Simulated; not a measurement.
# SiC/HfB2: a contact from a semiconductor to a metal, part 3 of 5

Is SiC/HfB2 a contact for electrons or for holes? The semiconductor is SiC zinc blende(111), undoped, with its far face capped by hydrogen, and the metal is HfB2 AlB2(0001), with SiC wurtzite(0001) between them (whole bilayers). After relaxation the nearest pair at the metal is B–Si at 2.69 Å, at a slant, too long for a bond. The common net has a side of 3.094 Å, which strains the semiconductor by -0.1 %, the layer between by +0.1 % and the metal by -1.8 %, against typed lattice constants near PBE's. The first steps treat the bulk crystals alone.

PBE DFT, plane waves, PAW files (the session's first sound run).

So far. Step 4 (Relaxation): The largest force component on a free atom ends at 0.026 eV/Å. At one or more of this run's solves the program warned of density in the dipole ramp over its bound, where dipole, forces and levels can be off.

## (5) T(E) from the semiconductor into the metal, atomic planes in the barrier 8, gap between the electrodes 12.26 Å

This step: PBE DFT, plane waves, PAW files; ballistic transmission by layer matching between semi-infinite leads.

System of this step: SiC/HfB2. The cell holds 41 atoms: 11 C, 11 Si, 12 B, 6 Hf and 1 H. Its edges and angles: a = 3.094 Å, b = 3.094 Å, c = 62.517 Å, α = 90.0°, β = 90.0°, γ = 120.0°. Regions: left electrode, 14 atoms (7 C and 7 Si); barrier, 8 atoms (4 C and 4 Si); right electrode, 18 atoms (12 B and 6 Hf). Vacuum lies along c.

The semiconductor is one lead and the metal the other. The lead's open channels mark its band edges against the Fermi level.

The input, input.yaml:

```yaml
crystal:
  lattice:
    - [3.094, 0.0, 0.0]
    - [-1.547, 2.6794825993, 0.0]
    - [0.0, 0.0, 62.5167970067]
  atoms:
    - { symbol: C, position: [0.66666667, 0.33333333, 0.1295651791] }
    - { symbol: Si, position: [0.0, 0.0, 0.1396831609] }
    - { symbol: C, position: [0.0, 0.0, 0.1700195933] }
    - { symbol: Si, position: [0.33333333, 0.66666667, 0.1801375751] }
    - { symbol: C, position: [0.33333333, 0.66666667, 0.2104740076] }
    - { symbol: Si, position: [0.66666667, 0.33333333, 0.2205919894] }
    - { symbol: C, position: [0.66666667, 0.33333333, 0.2509284218] }
    - { symbol: Si, position: [0.0, 0.0, 0.2610464036] }
    - { symbol: C, position: [0.0, 0.0, 0.291382836] }
    - { symbol: Si, position: [0.33333333, 0.66666667, 0.3015008179] }
    - { symbol: C, position: [0.33333333, 0.66666667, 0.3318372503] }
    - { symbol: Si, position: [0.66666667, 0.33333333, 0.3419552321] }
    - { symbol: C, position: [0.66666667, 0.33333333, 0.3722865006] }
    - { symbol: Si, position: [0.0, 0.0, 0.3824123321] }
    - { symbol: C, position: [0.0, 0.0, 0.4127572193] }
    - { symbol: Si, position: [0.33333333, 0.66666667, 0.4229657677] }
    - { symbol: C, position: [0.33333333, 0.66666667, 0.4533829618] }
    - { symbol: Si, position: [0.0, 0.0, 0.4635620522] }
    - { symbol: C, position: [0.0, 0.0, 0.4939710679] }
    - { symbol: Si, position: [0.33333333, 0.66666667, 0.5041612766] }
    - { symbol: C, position: [0.33333333, 0.66666667, 0.5346478791] }
    - { symbol: Si, position: [0.0, 0.0, 0.5458601747] }
    - { symbol: B, position: [0.33333333, 0.66666667, 0.5791444073] }
    - { symbol: B, position: [0.66666667, 0.33333333, 0.5779892277] }
    - { symbol: Hf, position: [0.0, 0.0, 0.6065278789] }
    - { symbol: B, position: [0.33333333, 0.66666667, 0.6347742762] }
    - { symbol: B, position: [0.66666667, 0.33333333, 0.6347742762] }
    - { symbol: Hf, position: [0.0, 0.0, 0.6629138113] }
    - { symbol: B, position: [0.33333333, 0.66666667, 0.6910533464] }
    - { symbol: B, position: [0.66666667, 0.33333333, 0.6910533464] }
    - { symbol: Hf, position: [0.0, 0.0, 0.7191928815] }
    - { symbol: B, position: [0.33333333, 0.66666667, 0.7473324166] }
    - { symbol: B, position: [0.66666667, 0.33333333, 0.7473324166] }
    - { symbol: Hf, position: [0.0, 0.0, 0.7754719517] }
    - { symbol: B, position: [0.33333333, 0.66666667, 0.8036114868] }
    - { symbol: B, position: [0.66666667, 0.33333333, 0.8036114868] }
    - { symbol: Hf, position: [0.0, 0.0, 0.8317510219] }
    - { symbol: B, position: [0.33333333, 0.66666667, 0.859890557] }
    - { symbol: B, position: [0.66666667, 0.33333333, 0.859890557] }
    - { symbol: Hf, position: [0.0, 0.0, 0.8880300921] }
    - { symbol: H, position: [0.66666667, 0.33333333, 0.1119699079] }
kpoints:
  mp_grid: { grid: [12, 12, 1] }
scf:
  occupations: { method: fermi_dirac, width: 0.1 }
  max_iter: 150
hamiltonian:
  xc: pbe
efield:
  axis: 3
  dipole_correction: true
output:
  transmission:
    kmesh: [18, 18]
    e_range: [-2.5, 2.5]
    de: 0.05
    leads: [[5, 7], [31, 34]]
  dos: { projected: true, e_range: [-6, 5], de: 0.05 }
  write_potential: true
  write_density: true
  volumetric_format: npy
  elf: true
```

Command:

```sh
$ dft run input.yaml --threads 4 --pin off --max-ram 10240MiB --backend cpu --events-out ev --progress --plain --runs-dir out
```

Numbers of over 12 decimals in the logs are rounded to 6 here.

Output:

```text
[...]
Crystal: 41 atoms, lattice volume = 518.284 Å³
Basis set: ecut = 420 eV, 10061 PW (Γ)
Bands: 182, of which v1, the nominal top of the filled ones, is band 141 counted from 1 (140 counted from 0)
Symmetry: 6 space group operations
[...]
k-points: 19 of 144 (time reversal used)
[...]
SCF iter   1: F=—  HF=-105987.436597 eV  |F-HF|=—  |Δ(HF+E_count)|=         —  Δρ=4.62e-3  dr2=3.68e0  ethr=1.77e-3  p=-0.175 e·Å  D=-6.11e-2 V/Å  ΔV_dip=3.82 eV  dr2_dipole=6.47e0  V_vac-E_F(+/−)=5.49/1.72 eV  ⟨swp⟩=8.8  Hψ=18822  notcnv=0  defer=195
[...]
SCF iter  14: F=-105987.311717 eV  HF=-105987.311717 eV  |F-HF|=2.23e-9  |Δ(HF+E_count)|=   1.38e-9  Δρ=1.17e-6  dr2=1.38e-8  ethr=3.56e-11  p=-0.077 e·Å  D=-2.71e-2 V/Å  ΔV_dip=1.69 eV  dr2_dipole=1.72e-11  V_vac-E_F(+/−)=4.58/2.94 eV  ⟨swp⟩=20.1  Hψ=13970  notcnv=0
[...]
SCF 1 converged in 14 iterations: F = -105987.311717 eV  dr2 = 1.38e-8
[...]
transmission: 190 of 1887 steps passed
transmission: 378 of 1887 steps passed
[...]
transmission: 1887 of 1887 steps passed
WARN: The output density's exchange-correlation potential varies sharply where the density is thin. Do not read a vacuum level from v_tot or v_xc, or from such a field of the output density. On a cell that repeats whose density bears no net charge and no dipole along the vacuum's axis use v_es (v_loc + v_h of the components); under efield.dipole_correction with no amplitude use v_es + v_field, which holds any externa [...]
SCF converged after 14 iterations
Free energy (F): -105987.311717 eV
[...]
Internal energy: -105987.192762 eV  (E = F + TS)
E sigma→0 (E₀):  -105987.252239 eV
Entropy (-TS):   -0.118955 eV (-2.901 meV/atom)
Fermi energy:    10.965360 eV
Dipole field:    D = -0.027054 V/Å  (p = -0.077488 e·Å, saw-weighted, corrected)
Work function:   Φ+ = 4.5788 eV (in doubt: plateau slope 3.4e-1 eV/Å)   Φ− = 2.9389 eV
[...]
--- Band table (eV; the first three rows and the last of 19) ---
  k-point 0: bands = [... 137 lower, 10.7210, 11.3413, 11.7743, 11.7743, 12.1063, 12.1390, 12.1390, 12.2659, ... 37 higher]
  k-point 1: bands = [... 137 lower, 10.6231, 11.1494, 11.6095, 11.6762, 12.1728, 12.2512, 12.2975, 12.4980, ... 37 higher]
  k-point 2: bands = [... 137 lower, 10.2703, 10.4069, 10.8261, 10.8863, 12.1174, 12.3800, 12.5789, 12.8195, ... 37 higher]
  k-point 18: bands = [... 137 lower, 8.3072, 9.6650, 10.2788, 11.1451, 11.1452, 11.5558, 12.9138, 13.0929, ... 37 higher]
--- Transmission ---
  basis      : 73 plane waves across, 51 finite elements along
  points     : 37, standing for a mesh of 18 x 18
  energies   : 101 from -2.500000 to 2.500000 eV about the Fermi level, 0.050000 eV apart; the leads are filled to 0.000000 eV, and channels, transmission and decay are at 0.000000 eV
  crystal 0  : C1Si1, at the sites [5, 7], period 2.5291 Å, over 21.50 Å; its Hamiltonian steps by up to 14.4 meV
    offset         : up to 0.0000 Å between an atom of the period and one for which it stands
    channels       : 0.000000e0 a spin
    conductance    : none, the energies end too early or step too widely for 300 K: set another output.transmission.e_range or a lower de, or, where they end at an eighth of basis.ecutwfc, a higher one
    slowest decay  : 0.0803 /Å at (0.5000, 0.0000)
  crystal 1  : B2Hf1, at the sites [31, 34], period 3.5184 Å, over 18.76 Å; its Hamiltonian steps by up to 66.5 meV: too much for a lead, lay more layers or, if its atoms are ordered, name the step of that order
[...]
channels       : 2.438272e-1 a spin
[...]
slowest decay  : 0.0487 /Å at (0.1111, 0.0556)
  junction   : crystal 0 to crystal 1, 19.48 to 46.54 Å
    transmission   : 0.000000e0 a spin
[...]
```

Wall time 4 min (4 threads of Arm Neoverse V1, shared host); peak memory 3.3 GiB.

In the SCF lines HF is the Harris–Foulkes energy and dr2 the Hartree energy of the density residual, in eV; the loop may stop once dr2 is under the threshold and the program's other checks hold. Hψ counts applications of the Hamiltonian.

This step gave:

```
free energy                                         : -105987.3117 eV
Fermi energy                                        : 10.97 eV
level to which the leads are filled                 : 0 eV from the Fermi level
transmission at the Fermi level (a spin, zone mean) : 0
channels of the lower lead                          : 0
channels of the upper lead                          : 0.2438
potential step in the lower lead                    : 14.4 meV
potential step in the upper lead                    : 66.5 meV
```

One spin. Transmission, zone mean against energy, zero at the Fermi level:

```csv
energy (eV),"transmission, zone mean"
-2.50,0.113
-2.35,0.119
-2.25,0.120
-2.10,0.131
-2.00,0.168
-1.95,0.156
-1.80,0.132
-1.70,0.104
-1.55,0.0959
-1.40,0.0162
-1.30,0.00113
-1.15,0
-1.00,0
-0.90,0
-0.75,0
-0.60,0
-0.45,0
-0.35,0
-0.20,0
-0.05,0
0.00,0
0.05,0
0.20,0
0.35,0
0.45,0
0.60,0
0.75,2.3e-4
0.90,8.8e-4
1.00,0.00109
1.15,0.00126
1.30,0.00412
1.40,0.00478
1.55,0.00795
1.70,0.0137
1.80,0.0311
1.95,0.0472
2.10,0.102
2.25,0.141
2.35,0.164
2.50,0.228
```

One spin. Open channels, zone mean against energy, zero at the Fermi level:

```csv
energy (eV),lower lead,upper lead
-2.50,1.28,0.676
-2.35,1.10,0.787
-2.25,0.972,0.787
-2.10,0.75,0.806
-1.95,0.620,0.806
-1.80,0.472,0.731
-1.70,0.380,0.769
-1.55,0.287,0.806
-1.40,0.157,0.787
-1.30,0.0278,0.620
-1.15,0,0.491
-1.00,0,0.528
-0.90,0,0.540
-0.75,0,0.503
-0.60,0,0.262
-0.45,0,0.225
-0.35,0,0.225
-0.20,0,0.299
-0.05,0,0.318
0.00,0,0.244
0.05,0,0.225
0.20,0.00926,0.281
0.35,0.0648,0.485
0.45,0.0648,0.522
0.60,0.120,0.633
0.75,0.139,0.713
0.90,0.176,0.769
1.00,0.176,0.880
1.15,0.231,1.02
1.30,0.306,1.03
1.40,0.306,1.22
1.55,0.343,1.35
1.70,0.435,1.46
1.80,0.472,1.66
1.95,0.528,1.65
2.10,0.602,1.69
2.25,0.602,1.72
2.35,0.639,1.63
2.50,0.713,1.74
```

Projected DOS an atom over height of the atomic layer and energy from the Fermi level. Layers: H C Si C Si C Si C Si C Si C Si C Si C Si C Si C Si C Si B2 Hf B2 Hf B2 Hf B2 Hf B2 Hf B2 Hf; projections on atoms miss part of the total, and the computed bands can run out at the top of the range; a column is the mean of 3 neighbouring layers, the last of those left over.

Ten even steps from '0' (0.00 states/eV) to '9' (0.95 states/eV), each cell a mean:
```
223232327597
223233428475
233332316465
222232326376
111112225367
011111125357
000000014345
000000013245
000000022114
000000011016
000000001019
000000013113
000000033133
121312133245
243434234355
364646436564
364647545543
365646545665
365655444544
354545333433
343434333332
333333322222
```
Columns: height of the atomic layer (Å) from 7.94 to 54.6 (not evenly spaced); rows upwards: energy from the Fermi level (eV) from -6 to 5.

ELF in the ca plane at fractional y = 0.333, with atoms of C and Si and B and H within 0.2 Å of it. It is the smooth field of the valence electrons, not physical close to the nuclei.

Ten even steps from '0' (0.01) to '9' (0.91), each cell a mean:
```
11235531124553112354324677763111367775211247
00001110000111000011115642465323663256533466
00000000000000000000015510165435761026644574
00011110001111000111114653565223564356432466
11246641124664212455424678762111367775211146
33579963358996335799743567641232146663123125
34689974468997446899843455531343135552134224
33579863357986335788643567742232146763122125
```
Columns run along c (16.0 Å, from fractional 0.43 to 0.69 of the cell), rows up along a (3.1 Å). Atoms in or near the plane, at fractional coordinates: B at (0.58, 0.67), B at (0.63, 0.67).

Valence density in the ca plane at fractional y = 0.333, with atoms of C and Si and B and H within 0.2 Å of it. It is the smooth field of the valence electrons, not physical close to the nuclei.

Ten even steps from '0' (0.0 e/Å³) to '9' (1.8 e/Å³), each cell a mean:
```
00000000000000000012344210011110001222112354
00000000000000000145797310000000001111135797
00000000000000000399998410000000001100246998
00000000000000000135687310000000001211134786
00000000000000000001244210011110011222112343
00000000000000000000122111123321112221100122
00000000000000000000011111124431112221000011
00000000000000000000122111123321111221101122
```
Columns run along c (16.0 Å, from fractional 0.01 to 0.26 of the cell), rows up along a (3.1 Å). Atoms in or near the plane, at fractional coordinates: C at (0.13, 0.67), Si at (0.22, 0.67), C at (0.25, 0.67), H at (0.11, 0.67).

Electrostatic potential energy in the ca plane at fractional y = 0.333, with atoms of C and Si and B and H within 0.2 Å of it. With pseudopotentials it is smooth inside the atoms' cores, unlike the true potential.

Ten even steps from '0' (-44 eV) to '9' (15 eV), each cell a mean:
```
99999999999999999999878899999999999755789878
99999999999999999867313899999999998400277314
99999999999999999514101799999999997200166001
99999999999999999877414899999999998410377425
99999999999999999999888899999889999866789888
99999999999999999999988789998778999888999988
99999999999999999999987788988778999999999987
99999999999999999999988889998888999888999988
```
Columns run along c (16.0 Å, from fractional 0.01 to 0.26 of the cell; values clipped at the 3rd and 97th percentile), rows up along a (3.1 Å). Atoms in or near the plane, at fractional coordinates: C at (0.13, 0.67), Si at (0.22, 0.67), C at (0.25, 0.67), H at (0.11, 0.67).

The semiconductor's channels close between -1.30 and +0.10 eV. In the worse lead the potential repeats within 66 meV, which the program flags as too much for a lead, so the metal lead, which has this step, is on the short side. At one or more of this run's solves the program warned of density in the dipole ramp over its bound, where dipole, forces and levels can be off.

(Continued in part 4 of 5.)

[Logs are printed without paths, hosts, clocks, repeated set-up lines and the standing remarks that a program may print on its own settings, such as how far it seeks lower states.]

[Hosts, paths, dates, database ids (printed as entryN), source tags and the programs' standing remarks are cut or masked in the printed files.]
